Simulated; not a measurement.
**Simulated STM of W(110)-(rectangular two-atom cell)-Na, hollow site**

What would an STM show on W(110)-(rectangular two-atom cell)-Na, hollow site at several biases?

Calculated with an electronic-structure code; plane-wave DFT, LDA, built-in PAW, in the first sound run; inputs show where later runs differ.

### 1. Starting point

The cell holds 9 atoms: 8 W and 1 Na. Its edges and angles: a = 4.469 Å, b = 3.160 Å, c = 26.683 Å, α = 90.0°, β = 90.0°, γ = 90.0°. Vacuum lies along c.

### 2. Relaxing the slab

The structure is relaxed first, because levels and dipoles at a surface follow the positions of the outer atoms.

Contents of input.yaml:

```yaml
crystal:
  lattice:
    - [4.4689148571, 0.0, 0.0]
    - [0.0, 3.16, 0.0]
    - [0.0, 0.0, 26.683316124]
  atoms:
    - { symbol: W, position: [0.0, 0.0, 0.3185511111] }
    - { symbol: W, position: [0.5, 0.5, 0.3185511111] }
    - { symbol: W, position: [0.0, 0.5, 0.4022909813] }
    - { symbol: W, position: [0.5, 0.0, 0.4022909813] }
    - { symbol: W, position: [0.0, 0.0, 0.4860308515] }
    - { symbol: W, position: [0.5, 0.5, 0.4860308515] }
    - { symbol: W, position: [0.0, 0.5, 0.5697707217] }
    - { symbol: W, position: [0.5, 0.0, 0.5697707217] }
    - { symbol: Na, position: [0.84, 0.0, 0.6814488889] }
kpoints:
  mp_grid: { grid: [6, 9, 1] }
hamiltonian:
  xc: lda
scf:
  occupations: { method: fermi_dirac, width: 0.1 }
  convergence: { dr2_threshold: 1.0e-08 }
efield:
  axis: 3
  dipole_correction: true
  ramp_position: 0.97
  ramp_width: 0.06
relax:
  f_tol: 0.015
  max_steps: 90
  constraints: [{ sites: [0, 1, 2, 3] }]
output:
  write_potential: true
  write_density: true
  volumetric_format: npy
```

Run with:

```sh
dft run input.yaml --threads 4 --pin off --max-ram 6144MiB --backend cpu --events-out ev --progress --plain --runs-dir out
```

Numbers of over 12 decimals in the logs are rounded to 6 here.

Output:

```text
Engine: dft, x86_64-unknown-linux-gnu
Pseudopotentials: kind: paw
Pseudopotential: W, paw, valence charge 14, recommended cutoff 420 eV (normal), W.paw
Pseudopotential: Na, paw, valence charge 9, recommended cutoff 420 eV (normal), Na.paw
Functional definition: SPW92
  exchange = slater_x
  correlation = pw_c
Crystal: 9 atoms, lattice volume = 376.816 Å³
Basis set: ecut = 420 eV, 7381 PW (Γ)
Bands: 73, of which v1, the nominal top of the filled ones, is band 61 counted from 1 (60 counted from 0)
Symmetry: 2 space group operations
Space group: Pm (ITA 6), of the structure as read, at distance tolerance 7.2e-5 Å
k-points: 20 of 54 (time reversal used)
Non-local potential: W, projectors of the file, l = 0: 3, l = 1: 2, l = 2: 2, l = 3: 1
Non-local potential: Na, projectors of the file, l = 0: 3, l = 1: 2, l = 2: 1
PAW form: soft (Blöchl's): semilocal exchange-correlation on the pseudo side does not see the compensation charge
PAW frozen core: W, regenerated for the run's functional, and the local potential with it (the file was generated under x = pbe(κ = 0.804, μ = 0.219515), c = pbe(β = 0.066725))
PAW frozen core: Na, regenerated for the run's functional, and the local potential with it (the file was generated under x = pbe(κ = 0.804, μ = 0.219515), c = pbe(β = 0.066725))
PAW one-centre angular grid: W, 590 points (default); XC on 64 Gauss nodes
PAW one-centre angular grid: Na, 110 points (default); XC on 64 Gauss nodes
Initial density: superposition of atomic densities (neutral atoms: chi_scale 0, normalization atom), corrected by the library's trained network
Initial wavefunctions: pseudopotential atomic-orbital guess
Functional: x = slater, c = lda
SCF iter   1: F=—  HF=-82499.545254 eV  |F-HF|=—  |Δ(HF+E_count)|=         —  Δρ=9.93e-3  dr2=4.86e0  ethr=1.77e-3  p=0.182 e·Å  D=8.74e-2 V/Å  ΔV_dip=-2.33 eV  dr2_dipole=4.26e-3  V_vac-E_F(+/−)=3.13/5.46 eV  ⟨swp⟩=9.0  Hψ=6892  notcnv=0
efield: sawtooth ramp at fractional position 0.9700 (set: `efield.ramp_position`, or a place that a band, a saddle search or an elastic batch's reference lends), width 0.0600; the density the first Hamiltonian is built on has a dipole p = 0.182 e·Å; the dipole correction subtracts the counter field D = 8.74e-2 V/Å, which shifts the + side's vacuum level by -2.33 eV against the − side's; the planar-averaged density in the ramp window peaks in size at 2.4e-5 e/Å³
preconditioner: auto → LDOS  [metal: Δε(μ)=0.019 eV  Ē_g=4.552 eV  σ=0.100 eV  W_gap=0.05  n_scr=66 (ndim 8)  ℏωp=13.4 eV  f_vac=0.537  D(μ)=7.24/eV (n_scr^D=36)  β→1.0]
SCF iter   2: F=—  HF=-82499.358582 eV  |F-HF|=—  |Δ(HF+E_count)|=   1.87e-1  Δρ=3.84e-3  dr2=2.83e-1  ethr=1.77e-3  p=0.182 e·Å  D=8.76e-2 V/Å  ΔV_dip=-2.34 eV  dr2_dipole=2.53e-4  V_vac-E_F(+/−)=2.89/5.23 eV  ⟨swp⟩=2.8  Hψ=1977  notcnv=0
SCF iter   3: F=—  HF=-82499.341032 eV  |F-HF|=—  |Δ(HF+E_count)|=   1.76e-2  Δρ=9.92e-4  dr2=1.32e-2  ethr=2.34e-4  p=0.181 e·Å  D=8.69e-2 V/Å  ΔV_dip=-2.32 eV  dr2_dipole=1.48e-3  V_vac-E_F(+/−)=2.88/5.20 eV  ⟨swp⟩=2.0  Hψ=2163  notcnv=0
SCF iter   4: F=—  HF=-82499.339219 eV  |F-HF|=—  |Δ(HF+E_count)|=   1.81e-3  Δρ=3.37e-4  dr2=1.77e-3  ethr=1.09e-5  p=0.183 e·Å  D=8.78e-2 V/Å  ΔV_dip=-2.34 eV  dr2_dipole=1.49e-4  V_vac-E_F(+/−)=2.86/5.20 eV  ⟨swp⟩=3.2  Hψ=2604  notcnv=0
SCF iter   5: F=—  HF=-82499.338997 eV  |F-HF|=—  |Δ(HF+E_count)|=   2.22e-4  Δρ=9.69e-5  dr2=1.13e-4  ethr=1.46e-6  p=0.184 e·Å  D=8.82e-2 V/Å  ΔV_dip=-2.35 eV  dr2_dipole=8.40e-6  V_vac-E_F(+/−)=2.84/5.19 eV  ⟨swp⟩=3.1  Hψ=2228  notcnv=0
SCF iter   6: F=—  HF=-82499.339002 eV  |F-HF|=—  |Δ(HF+E_count)|=   4.39e-6  Δρ=3.45e-5  dr2=2.59e-5  ethr=9.34e-8  p=0.185 e·Å  D=8.87e-2 V/Å  ΔV_dip=-2.37 eV  dr2_dipole=2.90e-7  V_vac-E_F(+/−)=2.82/5.18 eV  ⟨swp⟩=2.0  Hψ=1997  notcnv=0
SCF iter   7: F=—  HF=-82499.339004 eV  |F-HF|=—  |Δ(HF+E_count)|=   1.82e-6  Δρ=2.14e-5  dr2=8.51e-6  ethr=2.14e-8  p=0.185 e·Å  D=8.91e-2 V/Å  ΔV_dip=-2.38 eV  dr2_dipole=4.68e-9  V_vac-E_F(+/−)=2.81/5.18 eV  ⟨swp⟩=2.2  Hψ=2108  notcnv=0
SCF iter   8: F=—  HF=-82499.338981 eV  |F-HF|=—  |Δ(HF+E_count)|=   2.24e-5  Δρ=8.47e-6  dr2=1.26e-6  ethr=7.03e-9  p=0.186 e·Å  D=8.93e-2 V/Å  ΔV_dip=-2.38 eV  dr2_dipole=4.80e-10  V_vac-E_F(+/−)=2.80/5.18 eV  ⟨swp⟩=2.6  Hψ=2541  notcnv=0
SCF iter   9: F=—  HF=-82499.338981 eV  |F-HF|=—  |Δ(HF+E_count)|=   3.48e-8  Δρ=3.40e-6  dr2=1.07e-7  ethr=1.04e-9  p=0.186 e·Å  D=8.94e-2 V/Å  ΔV_dip=-2.39 eV  dr2_dipole=4.50e-9  V_vac-E_F(+/−)=2.80/5.18 eV  ⟨swp⟩=2.7  Hψ=2392  notcnv=0
SCF iter  10: F=—  HF=-82499.338981 eV  |F-HF|=—  |Δ(HF+E_count)|=   3.85e-8  Δρ=1.06e-6  dr2=1.02e-8  ethr=8.86e-11  p=0.186 e·Å  D=8.94e-2 V/Å  ΔV_dip=-2.39 eV  dr2_dipole=1.72e-10  V_vac-E_F(+/−)=2.80/5.18 eV  ⟨swp⟩=2.6  Hψ=2530  notcnv=0
SCF iter  11: F=-82499.338981 eV  HF=-82499.338981 eV  |F-HF|=3.93e-10  |Δ(HF+E_count)|=   1.80e-9  Δρ=4.77e-7  dr2=2.53e-9  ethr=8.26e-12  p=0.186 e·Å  D=8.94e-2 V/Å  ΔV_dip=-2.39 eV  dr2_dipole=5.63e-11  V_vac-E_F(+/−)=2.80/5.18 eV  ⟨swp⟩=11.2  Hψ=10624  notcnv=0
SCF 1 converged in 11 iterations: F = -82499.338981 eV  dr2 = 2.53e-9
  greatest PAW one-centre occupation: 1.000 electrons in one spin orbital (limit 2), on the W atom at site 6 (counted from 0), in its partial waves of l = 0
relax step   1: F+E_penalty+E_count = -82499.33898118 eV  Δ(F+E_penalty+E_count) = +0.000e0 eV  max|allowed force component| = 5.971e-1 eV/Å  Δτ_max = 0.0000 Å  (11 SCF iters, accepted)
Initial density: handed on by an earlier stage of this run
Initial wavefunctions: those handed on with the density
iter 1 solved again at ethr=7.22e-4 eV; its pass at ethr=3.10e-3 eV (dr2=8.73e-1 eV) is discarded
SCF iter   1: F=—  HF=-82499.507969 eV  |F-HF|=—  |Δ(HF+E_count)|=         —  Δρ=7.22e-3  dr2=9.10e-1  ethr=7.22e-4  p=0.186 e·Å  D=8.94e-2 V/Å  ΔV_dip=-2.39 eV  dr2_dipole=1.35e-2  V_vac-E_F(+/−)=2.82/5.20 eV  ⟨swp⟩=1.8  Hψ=5384  notcnv=0
efield: sawtooth ramp at fractional position 0.9700 (set: `efield.ramp_position`, or a place that a band, a saddle search or an elastic batch's reference lends), width 0.0600; the density the first Hamiltonian is built on has a dipole p = 0.186 e·Å; the dipole correction subtracts the counter field D = 8.94e-2 V/Å, which shifts the + side's vacuum level by -2.39 eV against the − side's; the planar-averaged density in the ramp window peaks in size at 5.6e-6 e/Å³
preconditioner: auto → LDOS  [metal: Δε(μ)=0.010 eV  Ē_g=4.632 eV  σ=0.100 eV  W_gap=0.03  n_scr=66 (ndim 8)  ℏωp=13.4 eV  f_vac=0.540  D(μ)=7.25/eV (n_scr^D=36)  β→1.0]
[...]
SCF iter   9: F=—  HF=-82499.524900 eV  |F-HF|=—  |Δ(HF+E_count)|=   7.32e-9  Δρ=1.00e-6  dr2=1.29e-8  ethr=8.26e-12  p=0.201 e·Å  D=9.64e-2 V/Å  ΔV_dip=-2.57 eV  dr2_dipole=3.68e-10  V_vac-E_F(+/−)=2.61/5.19 eV  ⟨swp⟩=11.8  Hψ=10919  notcnv=0
SCF iter  10: F=-82499.524900 eV  HF=-82499.524900 eV  |F-HF|=6.55e-10  |Δ(HF+E_count)|=   1.59e-9  Δρ=3.43e-7  dr2=1.53e-9  ethr=8.26e-12  p=0.201 e·Å  D=9.64e-2 V/Å  ΔV_dip=-2.57 eV  dr2_dipole=6.27e-11  V_vac-E_F(+/−)=2.61/5.19 eV  ⟨swp⟩=10.8  Hψ=10221  notcnv=0
SCF 3 converged in 10 iterations: F = -82499.524900 eV  dr2 = 1.53e-9
relax step   3: F+E_penalty+E_count = -82499.52489987 eV  Δ(F+E_penalty+E_count) = -1.067e-1 eV  max|allowed force component| = 2.412e-1 eV/Å  Δτ_max = 0.1927 Å  (10 SCF iters, accepted)
[...]
relax step   4: F+E_penalty+E_count = -82499.54609386 eV  Δ(F+E_penalty+E_count) = -2.119e-2 eV  max|allowed force component| = 1.944e-1 eV/Å  Δτ_max = 0.1290 Å  (9 SCF iters, accepted)
[...]
relax step   5: F+E_penalty+E_count = -82499.56876980 eV  Δ(F+E_penalty+E_count) = -2.268e-2 eV  max|allowed force component| = 1.041e-1 eV/Å  Δτ_max = 0.2000 Å  (9 SCF iters, accepted)
[...]
relax step   6: F+E_penalty+E_count = -82499.57908457 eV  Δ(F+E_penalty+E_count) = -1.031e-2 eV  max|allowed force component| = 3.238e-2 eV/Å  Δτ_max = 0.1921 Å  (9 SCF iters, accepted)
[...]
relax step   7: F+E_penalty+E_count = -82499.58033568 eV  Δ(F+E_penalty+E_count) = -1.251e-3 eV  max|allowed force component| = 3.573e-2 eV/Å  Δτ_max = 0.1138 Å  (9 SCF iters, accepted)
[...]
relax step   8: F+E_penalty+E_count = -82499.58056083 eV  Δ(F+E_penalty+E_count) = -2.252e-4 eV  max|allowed force component| = 1.742e-2 eV/Å  Δτ_max = 0.0141 Å  (7 SCF iters, accepted)
SCF iter   1: F=—  HF=-82499.580685 eV  |F-HF|=—  |Δ(HF+E_count)|=         —  Δρ=2.16e-4  dr2=9.72e-5  ethr=7.88e-7  p=0.213 e·Å  D=1.02e-1 V/Å  ΔV_dip=-2.73 eV  dr2_dipole=6.09e-7  V_vac-E_F(+/−)=2.45/5.18 eV  ⟨swp⟩=3.4  Hψ=2750  notcnv=0
efield: sawtooth ramp at fractional position 0.9700 (set: `efield.ramp_position`, or a place that a band, a saddle search or an elastic batch's reference lends), width 0.0600; the density the first Hamiltonian is built on has a dipole p = 0.213 e·Å; the dipole correction subtracts the counter field D = 1.02e-1 V/Å, which shifts the + side's vacuum level by -2.73 eV against the − side's; the planar-averaged density in the ramp window peaks in size at 5.4e-6 e/Å³
preconditioner: auto → LDOS  [metal: Δε(μ)=0.013 eV  Ē_g=4.608 eV  σ=0.100 eV  W_gap=0.03  n_scr=66 (ndim 8)  ℏωp=13.4 eV  f_vac=0.551  D(μ)=6.66/eV (n_scr^D=32)  β→1.0]
SCF iter   2: F=—  HF=-82499.580664 eV  |F-HF|=—  |Δ(HF+E_count)|=   2.05e-5  Δρ=6.30e-5  dr2=2.37e-5  ethr=8.03e-8  p=0.213 e·Å  D=1.02e-1 V/Å  ΔV_dip=-2.73 eV  dr2_dipole=2.10e-7  V_vac-E_F(+/−)=2.45/5.18 eV  ⟨swp⟩=2.9  Hψ=2852  notcnv=0
SCF iter   3: F=—  HF=-82499.580651 eV  |F-HF|=—  |Δ(HF+E_count)|=   1.27e-5  Δρ=2.25e-5  dr2=4.41e-6  ethr=1.96e-8  p=0.213 e·Å  D=1.02e-1 V/Å  ΔV_dip=-2.73 eV  dr2_dipole=6.88e-9  V_vac-E_F(+/−)=2.45/5.18 eV  ⟨swp⟩=2.8  Hψ=2601  notcnv=0
SCF iter   4: F=—  HF=-82499.580633 eV  |F-HF|=—  |Δ(HF+E_count)|=   1.88e-5  Δρ=5.63e-6  dr2=1.38e-7  ethr=3.64e-9  p=0.213 e·Å  D=1.02e-1 V/Å  ΔV_dip=-2.73 eV  dr2_dipole=6.42e-11  V_vac-E_F(+/−)=2.45/5.18 eV  ⟨swp⟩=3.0  Hψ=2337  notcnv=0
SCF iter   5: F=-82499.580633 eV  HF=-82499.580633 eV  |F-HF|=1.70e-9  |Δ(HF+E_count)|=   4.21e-8  Δρ=1.43e-6  dr2=8.63e-9  ethr=8.26e-12  p=0.213 e·Å  D=1.02e-1 V/Å  ΔV_dip=-2.73 eV  dr2_dipole=1.64e-11  V_vac-E_F(+/−)=2.45/5.18 eV  ⟨swp⟩=9.8  Hψ=12654  notcnv=0
SCF 9 converged in 5 iterations: F = -82499.580633 eV  dr2 = 8.63e-9
relax step   9: F+E_penalty+E_count = -82499.58063259 eV  Δ(F+E_penalty+E_count) = -7.175e-5 eV  max|allowed force component| = 4.521e-4 eV/Å  Δτ_max = 0.0048 Å  (5 SCF iters, accepted)
NSCF: frozen V_eff on 20 k-points
the band table was solved once a step of the walk had ended and its energy, with any forces and stress, was formed, with the checks that follow a solve (6799 applications of the Hamiltonian). They found nothing against the state; the energy, forces and stress were not computed again (output.eigenvalues in the input reference)
WARN: The output density's exchange-correlation potential varies sharply where the density is thin. Do not read a vacuum level from v_tot or v_xc, or from such a field of the output density. On a cell that repeats whose density bears no net charge and no dipole along the vacuum's axis use v_es (v_loc + v_h of the components); under efield.dipole_correction with no amplitude use v_es + v_field, which holds any externa [...]
SCF converged after 5 iterations
Free energy (F): -82499.580633 eV
Harris-Foulkes:  -82499.580633 eV  (|F-HF|=1.70e-9)
Internal energy: -82499.363622 eV  (E = F + TS)
E sigma→0 (E₀):  -82499.472127 eV
Entropy (-TS):   -0.217011 eV (-24.112 meV/atom)
Fermi energy:    5.539703 eV
Dipole field:    D = 0.102387 V/Å  (p = 0.213213 e·Å, saw-weighted, corrected)
Work function:   Φ+ = 2.4476 eV   Φ− = 5.1797 eV
Levels:          The Fermi level and band energies are counted from a zero that moves with the ramp; work functions are not
--- Per-component energies (eV) ---
  E_band       = -2750.399268
  E_kinetic    = 3715.204398
  E_local      = -173676.764434  (includes V_loc(G=0)·N_el)
  E_nonlocal   = 173.072037
  E_hartree    = 85028.992728
  E_xc         = -2151.022321
  E_vxc        = -1951.646209  (∫ρ·V_xc dr)
  E_paw        = -66722.125522  (= ΣΔE_a)
  E_vpaw       = -1081.830960  (= ΣTr[D̂ρ^β])
  E_aug_tail   = -0.000509  (compensation charges beyond the density's cutoff)
  E_efield     = 0.010915  (sawtooth field / dipole correction)
  E_vefield    = 13.585119  (∫n·V_field dr)
  E_ewald      = 71130.862973
  E_core_change = 2.406113  (= ΣΔE_core)
  E_smearing   = -0.217011  (= −TS)
  E_closure    = -0.000000  (closes the sum)
  Σ components = -82499.580633   (vs F -82499.580633, Δ=0.00e0)
--- Forces (eV/Å), atoms counted from 1 ---
  atom   1  W     -0.00000494     0.00000000     0.90766207
  atom   2  W     -0.00001233     0.00000000     0.93118399
  atom   3  W     -0.00028700     0.00000000    -0.94731979
  atom   4  W     -0.00037126     0.00000000    -0.89096670
  atom   5  W      0.00007628     0.00000000     0.00011336
  atom   6  W     -0.00015164     0.00000000    -0.00022181
  atom   7  W      0.00035006     0.00000000    -0.00009500
  atom   8  W      0.00045214     0.00000000     0.00001683
  atom   9  Na    -0.00003556     0.00000000    -0.00000482
  max |Σ_I F_I| component: 3.68e-4 eV/Å
--- Band table (eV; the first three rows and the last of 20) ---
  k-point 0: bands = [... 57 lower, 4.7294, 5.5089, 5.9490, 6.0752, 6.2783, 6.3145, 6.6199, 6.6305, ... 8 higher]
  k-point 1: bands = [... 57 lower, 4.8721, 5.3084, 5.5035, 5.9796, 6.0239, 6.6830, 6.7364, 6.9961, ... 8 higher]
  k-point 2: bands = [... 57 lower, 4.5880, 4.7342, 5.5962, 5.6493, 6.0392, 6.0857, 6.2623, 6.5754, ... 8 higher]
  k-point 19: bands = [... 57 lower, 5.8889, 6.0389, 6.0863, 6.9890, 7.1224, 7.3479, 7.4663, 7.5365, ... 8 higher]
--- Relaxed structure (9 steps of the walk, 9 accepted, 0 SCFs on fresh bases) ---
  F+E_penalty+E_count = -82499.58063259 eV   max|allowed force component| = 4.521e-4 eV/Å
  atoms:
    - { symbol: W, position: [0.0, 0.0, 0.318551] }
    - { symbol: W, position: [0.500000, 0.500000, 0.318551] }
    - { symbol: W, position: [0.0, 0.500000, 0.4022909813] }
    - { symbol: W, position: [0.500000, 0.0, 0.4022909813] }
    - { symbol: W, position: [-2.1980852477121506e-5, 0.0, 0.484465] }
    - { symbol: W, position: [0.499978, 0.500000, 0.484790] }
    - { symbol: W, position: [-4.5397427496773745e-5, 0.500000, 0.564044] }
    - { symbol: W, position: [0.499952, 0.0, 0.566163] }
    - { symbol: Na, position: [0.999983, 0.0, 0.662159] }
```

It took 1.9 min on 4 threads of Intel Xeon Platinum 8175M at 2.50GHz (Skylake/Cascade Lake), shared host; peak memory 1.1 GiB.

Relaxation path:

| step | energy less that of the first step (eV) | largest force component (eV/Å) |
| --- | --- | --- |
| 1 | 0.0000 | 0.5971 |
| 2 | -0.0792 | 0.8993 |
| 3 | -0.1859 | 0.2412 |
| 4 | -0.2071 | 0.1944 |
| 5 | -0.2298 | 0.1041 |
| 6 | -0.2401 | 0.0324 |
| 7 | -0.2414 | 0.0357 |
| 8 | -0.2416 | 0.0174 |
| 9 | -0.2417 | 0.0005 |

Forces are held to the 2 operations that the run works with; a distortion that breaks them can't arise in this run.

The atoms that moved most (Å):

| atom | dx | dy | dz | length |
| --- | --- | --- | --- | --- |
| Na9 | 0.715 | 0.000 | -0.515 | 0.881 |
| W7 | 0.000 | 0.000 | -0.153 | 0.153 |
| W8 | 0.000 | 0.000 | -0.096 | 0.096 |
| W5 | 0.000 | 0.000 | -0.042 | 0.042 |
| W6 | 0.000 | 0.000 | -0.033 | 0.033 |

This step gave:

* energy at zero smearing: -82499.4721 eV
* work function, upper face: 2.448 eV
* work function, lower face: 5.180 eV
* dipole along the normal: 0.2132 e·Å
* step between the vacuum levels: -2.732 eV

The relaxation took 9 steps and lowered the energy by 0.24 eV; the largest force on the free atoms ends at 4.5e-4 eV/Å.

The work function of the upper face is 2.45 eV.

(Part 1 of 3 ends here.)

[Logs are printed without paths, hosts, clocks, repeated set-up lines and the standing remarks that a program may print on its own settings, such as how far it seeks lower states.]

[Hosts, paths, dates, database ids (printed as entryN), source tags and the programs' standing remarks are cut or masked in the printed files.]
